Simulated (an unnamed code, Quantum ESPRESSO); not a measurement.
## Quantum ESPRESSO and the unnamed code on the carriers of CsH (invented, h-BN type)

How far can the band-edge numbers of CsH (invented, h-BN type) be trusted? Compute them twice, with different programs.

Calculated with Quantum ESPRESSO 7.5 and the unnamed code; DFT LDA, scalar-relativistic, plane waves, PseudoDojo stringent norm-conserving pseudopotentials, in the first sound run; inputs show where later runs differ.

## 1. Starting point

It takes space group P6_3/mmc (No. 194, hexagonal). The conventional cell has a = 5.092 Å, b = 5.092 Å, c = 6.077 Å, α = 90.00°, β = 90.00°, γ = 120.00°. Nearest to Cs lie 5 H at 2.94 to 3.04 Å. Nearest to H lie 5 Cs at 2.94 to 3.04 Å. Farther neighbours are not listed.

## 2. Ground state, Quantum ESPRESSO

The self-consistent density of the unstrained cell, on which its band runs build.

scf.in

```
&control
   calculation = 'scf'
   prefix = 'x'
   outdir = './tmp'
   pseudo_dir = './pseudo'
   tprnfor = .true.
   tstress = .true.
/
&system
   ibrav = 0
   nat = 4
   ntyp = 2
   ecutwfc = 74.0
   occupations = 'fixed'
   nbnd = 12
/
&electrons
   conv_thr = 1.0d-12
   mixing_beta = 0.7
   electron_maxstep = 100
/
ATOMIC_SPECIES
 Cs    132.9055  Cs.upf
 H       1.0080  H.upf
CELL_PARAMETERS angstrom
     5.091746540    0.000000000    0.000000000
    -2.545873270    4.409581853    0.000000000
     0.000000000    0.000000000    6.076500607
ATOMIC_POSITIONS crystal
 Cs     0.333333333   0.666666667   0.250000000
 Cs     0.666666667   0.333333333   0.750000000
 H      0.666666667   0.333333333   0.250000000
 H      0.333333333   0.666666667   0.750000000
K_POINTS automatic
 6 6 4 0 0 0
```

On the command line:

```bash
OMP_NUM_THREADS=1 mpirun -n 4 pw.x -nk 4 -in scf.in > scf.out
```

Log:

```text
Program PWSCF v.7.5

     This program is part of the open-source Quantum ESPRESSO suite
     for quantum simulation of materials; please cite
         "P. Giannozzi et al., J. Phys.:Condens. Matter 21 395502 (2009);
         "P. Giannozzi et al., J. Phys.:Condens. Matter 29 465901 (2017);
         "P. Giannozzi et al., J. Chem. Phys. 152 154105 (2020);
     in publications or presentations arising from this work. More details at

     Message from routine setup:
     using ibrav=0 with symmetry is DISCOURAGED, use correct ibrav instead

     G-vector sticks info
     --------------------
     sticks:   dense  smooth     PW     G-vecs:    dense   smooth      PW
     Sum        1891    1891    517                79089    79089   11793

     Using Slab Decomposition

     bravais-lattice index     =            0
     lattice parameter (alat)  =       9.6220  a.u.
     unit-cell volume          =     920.6919 (a.u.)^3
     number of atoms/cell      =            4
     number of atomic types    =            2
     number of electrons       =        20.00
     number of Kohn-Sham states=           12
     kinetic-energy cutoff     =      74.0000  Ry
     charge density cutoff     =     296.0000  Ry
     scf convergence threshold =      1.0E-12
     mixing beta               =       0.7000
     number of iterations used =            8  plain     mixing
     Exchange-correlation= SLA  PW   NOGX NOGC
                           (   1   4   0   0   0   0   0)

     celldm(1)=   9.622006  celldm(2)=   0.000000  celldm(3)=   0.000000
     celldm(4)=   0.000000  celldm(5)=   0.000000  celldm(6)=   0.000000

     crystal axes: (cart. coord. in units of alat)
               a(1) = (   1.000000   0.000000   0.000000 )
               a(2) = (  -0.500000   0.866025   0.000000 )
               a(3) = (   0.000000   0.000000   1.193402 )

     reciprocal axes: (cart. coord. in units 2 pi/alat)
               b(1) = (  1.000000  0.577350 -0.000000 )
               b(2) = (  0.000000  1.154701  0.000000 )
               b(3) = (  0.000000 -0.000000  0.837941 )

     PseudoPot. # 1 for Cs read from file:
     ./pseudo/Cs.upf
     Pseudo is Norm-conserving + core correction, Zval =  9.0
     Using radial grid of 2328 points,  8 beta functions with:
                l(1) =   0
                l(2) =   0
                l(3) =   1
                l(4) =   1
                l(5) =   2
                l(6) =   2
                l(7) =   3
                l(8) =   3

     PseudoPot. # 2 for H  read from file:
     ./pseudo/H.upf
     Pseudo is Norm-conserving, Zval =  1.0
     Using radial grid of 1180 points,  3 beta functions with:
                l(1) =   0
                l(2) =   0
                l(3) =   1

     atomic species   valence    mass     pseudopotential
     Cs                9.00   132.90550     Cs( 1.00)
     H                 1.00     1.00800     H ( 1.00)

     24 Sym. Ops., with inversion, found (12 have fractional translation)

   Cartesian axes

     site n.     atom                  positions (alat units)
         1        Cs     tau(   1) = (  -0.0000000   0.5773503   0.2983505  )
         2        Cs     tau(   2) = (   0.5000000   0.2886751   0.8950515  )
         3        H      tau(   3) = (   0.5000000   0.2886751   0.2983505  )
         4        H      tau(   4) = (  -0.0000000   0.5773503   0.8950515  )

     number of k points=    21
                       cart. coord. in units 2pi/alat
        k(    1) = (   0.0000000   0.0000000   0.0000000), wk =   0.0138889
        k(    2) = (   0.0000000   0.0000000   0.2094851), wk =   0.0277778
        k(    3) = (   0.0000000   0.0000000  -0.4189703), wk =   0.0138889
        k(    4) = (   0.0000000   0.1924501   0.0000000), wk =   0.0833333
        k(    5) = (   0.0000000   0.1924501   0.2094851), wk =   0.1666667
        k(    6) = (   0.0000000   0.1924501  -0.4189703), wk =   0.0833333
        k(    7) = (   0.0000000   0.3849002   0.0000000), wk =   0.0833333
        k(    8) = (   0.0000000   0.3849002   0.2094851), wk =   0.1666667
        k(    9) = (   0.0000000   0.3849002  -0.4189703), wk =   0.0833333
        k(   10) = (   0.0000000  -0.5773503   0.0000000), wk =   0.0416667
        k(   11) = (   0.0000000  -0.5773503   0.2094851), wk =   0.0833333
        k(   12) = (   0.0000000  -0.5773503  -0.4189703), wk =   0.0416667
        k(   13) = (   0.1666667   0.2886751   0.0000000), wk =   0.0833333
        k(   14) = (   0.1666667   0.2886751   0.2094851), wk =   0.1666667
        k(   15) = (   0.1666667   0.2886751  -0.4189703), wk =   0.0833333
        k(   16) = (   0.1666667   0.4811252   0.0000000), wk =   0.1666667
        k(   17) = (   0.1666667   0.4811252   0.2094851), wk =   0.3333333
        k(   18) = (   0.1666667   0.4811252  -0.4189703), wk =   0.1666667
        k(   19) = (   0.3333333   0.5773503   0.0000000), wk =   0.0277778
        k(   20) = (   0.3333333   0.5773503   0.2094851), wk =   0.0555556
        k(   21) = (   0.3333333   0.5773503  -0.4189703), wk =   0.0277778

     Dense  grid:    79089 G-vectors     FFT dimensions: (  54,  54,  64)

     Initial potential from superposition of free atoms

     starting charge      19.9381, renormalised to      20.0000
     Starting wfcs are   12 randomized atomic wfcs

     per-process dynamical memory:    59.5 Mb

     Self-consistent Calculation

     iteration #  1     ecut=    74.00 Ry     beta= 0.70
     Davidson diagonalization with overlap
     ethr =  1.00E-02,  avg # of iterations =  4.3

     total energy              =     -95.99742022 Ry
     estimated scf accuracy    <       0.38402949 Ry

     iteration #  2     ecut=    74.00 Ry     beta= 0.70
     Davidson diagonalization with overlap
     ethr =  1.92E-03,  avg # of iterations =  2.9

     total energy              =     -96.09384443 Ry
     estimated scf accuracy    <       0.02792869 Ry

     iteration #  3     ecut=    74.00 Ry     beta= 0.70
     Davidson diagonalization with overlap
     ethr =  1.40E-04,  avg # of iterations =  3.0

     total energy              =     -96.09799034 Ry
     estimated scf accuracy    <       0.00090136 Ry

     iteration #  4     ecut=    74.00 Ry     beta= 0.70
     Davidson diagonalization with overlap
     c_bands:  1 eigenvalues not converged
     ethr =  4.51E-06,  avg # of iterations =  8.2

     total energy              =     -96.09830830 Ry
     estimated scf accuracy    <       0.00026811 Ry

     iteration #  5     ecut=    74.00 Ry     beta= 0.70
     Davidson diagonalization with overlap
     ethr =  1.34E-06,  avg # of iterations =  3.7

     total energy              =     -96.09838771 Ry
     estimated scf accuracy    <       0.00000893 Ry

     iteration #  6     ecut=    74.00 Ry     beta= 0.70
     Davidson diagonalization with overlap
     ethr =  4.46E-08,  avg # of iterations =  5.6

     total energy              =     -96.09839737 Ry
     estimated scf accuracy    <       0.00000061 Ry

     iteration #  7     ecut=    74.00 Ry     beta= 0.70
     Davidson diagonalization with overlap
     ethr =  3.03E-09,  avg # of iterations =  5.5

     total energy              =     -96.09839799 Ry
     estimated scf accuracy    <       0.00000003 Ry

     iteration #  8     ecut=    74.00 Ry     beta= 0.70
     Davidson diagonalization with overlap
     ethr =  1.61E-10,  avg # of iterations =  4.8

     total energy              =     -96.09839801 Ry
     estimated scf accuracy    <          1.3E-10 Ry

     iteration #  9     ecut=    74.00 Ry     beta= 0.70
     Davidson diagonalization with overlap
     ethr =  6.59E-13,  avg # of iterations =  8.2

     total energy              =     -96.09839801 Ry
     estimated scf accuracy    <          2.2E-11 Ry

     iteration # 10     ecut=    74.00 Ry     beta= 0.70
     Davidson diagonalization with overlap
     ethr =  1.12E-13,  avg # of iterations =  4.0

     total energy              =     -96.09839801 Ry
     estimated scf accuracy    <          7.1E-12 Ry

     iteration # 11     ecut=    74.00 Ry     beta= 0.70
     Davidson diagonalization with overlap
     ethr =  1.00E-13,  avg # of iterations =  2.0

     End of self-consistent calculation

          k = 0.0000 0.0000 0.0000 (  9877 PWs)   bands (ev):

   -18.5615 -18.3978  -5.7585  -5.3394  -5.3394  -5.0272  -5.0272  -4.7998
     1.0749   1.5981   6.6858   6.9543

          k = 0.0000 0.0000 0.2095 (  9907 PWs)   bands (ev):

   -18.5377 -18.4220  -5.6627  -5.2946  -5.2946  -5.0738  -5.0738  -4.9994
     1.4516   1.8109   6.6642   6.7827

          k = 0.0000 0.0000-0.4190 (  9800 PWs)   bands (ev):

   -18.4800 -18.4800  -5.3799  -5.3799  -5.1851  -5.1851  -5.1851  -5.1851
     1.9680   1.9680   6.7460   6.7460

          k = 0.0000 0.1925 0.0000 (  9893 PWs)   bands (ev):

   -18.5487 -18.4043  -5.7017  -5.4089  -5.3781  -5.1169  -5.0150  -4.8566
     1.3251   1.7477   5.6925   7.2852

          k = 0.0000 0.1925 0.2095 (  9902 PWs)   bands (ev):

   -18.5276 -18.4255  -5.6898  -5.3267  -5.3079  -5.2585  -5.0700  -4.9059
     1.6735   1.9679   5.6598   6.4256

          k = 0.0000 0.1925-0.4190 (  9858 PWs)   bands (ev):

   -18.4766 -18.4766  -5.5472  -5.5472  -5.2002  -5.2002  -5.0713  -5.0713
     2.1527   2.1527   5.7226   5.7226

          k = 0.0000 0.3849 0.0000 (  9907 PWs)   bands (ev):

   -18.5175 -18.4230  -5.5547  -5.5506  -5.4455  -5.2723  -5.0036  -5.0000
     1.7960   2.0012   5.3371   6.6100

          k = 0.0000 0.3849 0.2095 (  9892 PWs)   bands (ev):

   -18.5034 -18.4366  -5.7608  -5.5201  -5.3838  -5.2248  -5.0690  -4.9063
     2.0883   2.2368   5.3081   5.9674

          k = 0.0000 0.3849-0.4190 (  9912 PWs)   bands (ev):

   -18.4697 -18.4697  -5.7502  -5.7502  -5.2301  -5.2301  -4.9713  -4.9713
     2.4828   2.4828   5.3570   5.3570

          k = 0.0000-0.5774 0.0000 (  9900 PWs)   bands (ev):

   -18.4943 -18.4400  -5.6224  -5.4760  -5.4359  -5.3401  -5.1224  -4.9955
     2.0157   2.0854   5.4503   6.3205

          k = 0.0000-0.5774 0.2095 (  9886 PWs)   bands (ev):

   -18.4859 -18.4475  -5.8021  -5.6136  -5.4100  -5.1754  -5.0706  -4.9400
     2.2703   2.3343   5.4175   5.8505

          k = 0.0000-0.5774-0.4190 (  9904 PWs)   bands (ev):

   -18.4662 -18.4662  -5.8323  -5.8323  -5.2449  -5.2449  -4.9389  -4.9389
     2.6118   2.6118   5.4011   5.4011

          k = 0.1667 0.2887 0.0000 (  9901 PWs)   bands (ev):

   -18.5264 -18.4173  -5.5981  -5.4822  -5.4673  -5.2192  -5.0166  -4.9602
     1.6867   1.9557   5.3441   6.6546

          k = 0.1667 0.2887 0.2095 (  9894 PWs)   bands (ev):

   -18.5102 -18.4330  -5.7289  -5.4895  -5.3664  -5.2292  -5.0851  -4.8927
     1.9964   2.1869   5.3265   6.0498

          k = 0.1667 0.2887-0.4190 (  9904 PWs)   bands (ev):

   -18.4714 -18.4714  -5.6973  -5.6973  -5.2439  -5.2439  -4.9785  -4.9785
     2.4174   2.4174   5.3990   5.3990

          k = 0.1667 0.4811 0.0000 (  9890 PWs)   bands (ev):

   -18.4944 -18.4399  -5.6031  -5.4807  -5.4373  -5.3341  -5.1206  -5.0228
     2.0292   2.1266   5.4471   6.1437

          k = 0.1667 0.4811 0.2095 (  9895 PWs)   bands (ev):

   -18.4860 -18.4474  -5.7607  -5.6173  -5.4660  -5.1328  -5.1062  -4.9350
     2.2974   2.3713   5.4491   5.9288

          k = 0.1667 0.4811-0.4190 (  9892 PWs)   bands (ev):

   -18.4662 -18.4662  -5.8096  -5.8096  -5.2968  -5.2968  -4.9126  -4.9126
     2.6509   2.6509   5.4843   5.4843

          k = 0.3333 0.5774 0.0000 (  9933 PWs)   bands (ev):

   -18.4656 -18.4656  -5.6325  -5.4249  -5.4249  -5.2788  -5.2788  -5.0474
     2.1775   2.1775   5.6421   5.9150

          k = 0.3333 0.5774 0.2095 (  9903 PWs)   bands (ev):

   -18.4650 -18.4650  -5.6890  -5.6890  -5.5538  -5.1409  -5.0124  -5.0124
     2.4326   2.4326   5.7647   6.0167

          k = 0.3333 0.5774-0.4190 (  9888 PWs)   bands (ev):

   -18.4645 -18.4645  -5.8216  -5.8216  -5.3546  -5.3546  -4.8779  -4.8779
     2.7503   2.7503   6.1389   6.1395

     highest occupied, lowest unoccupied level (ev):     2.7503    5.3081

!    total energy              =     -96.09839801 Ry
     estimated scf accuracy    <          1.9E-13 Ry

     The total energy is the sum of the following terms:
     one-electron contribution =     -18.99199867 Ry
     hartree contribution      =      14.95798874 Ry
     xc contribution           =     -28.82718716 Ry
     ewald contribution        =     -63.23720092 Ry

     convergence has been achieved in  11 iterations

     Forces acting on atoms (cartesian axes, Ry/au):

     atom    1 type  1   force =    -0.00000000    0.00000000    0.00000000
     atom    2 type  1   force =     0.00000000    0.00000000   -0.00000000
     atom    3 type  2   force =     0.00000000   -0.00000000    0.00000000
     atom    4 type  2   force =     0.00000000    0.00000000    0.00000000

     Total force =     0.000000     Total SCF correction =     0.000000

     Computing stress (Cartesian axis) and pressure

          total   stress  (Ry/bohr**3)                   (kbar)     P=        0.02
   0.00000034  -0.00000000   0.00000000            0.05       -0.00        0.00
  -0.00000000   0.00000034   0.00000000           -0.00        0.05        0.00
   0.00000000   0.00000000  -0.00000023            0.00        0.00       -0.03

     Writing all to output data dir ./tmp/x.save/ :
     XML data file, charge density, pseudopotentials, collected wavefunctions

   JOB DONE.
```

It took 17 s on 4 MPI ranks of Arm Neoverse V2, shared host; peak memory 0.13 GiB; 67 s of CPU time.

This step gave:

| Item | Value |
| --- | --- |
| free energy | -1307.4853 eV |
| energy per atom | -326.8713 eV |
| volume per atom | 34.11 Å³ |
| pressure | 0.002333 GPa |
| gap on the ground-state mesh | 2.558 eV |

At this level the gap is 2.56 eV on the k-mesh of the self-consistent run, which can miss the band edges.

(Continued in part 2 of 4.)

[Launcher and loader lines and one remark on files are left out of these logs.]

[Logs are printed without paths, hosts, clocks, repeated set-up lines and the standing remarks that a program may print on its own settings, such as how far it seeks lower states.]

[Hosts, paths, dates, database ids (printed as entryN), source tags and the programs' standing remarks are cut or masked in the printed files.]
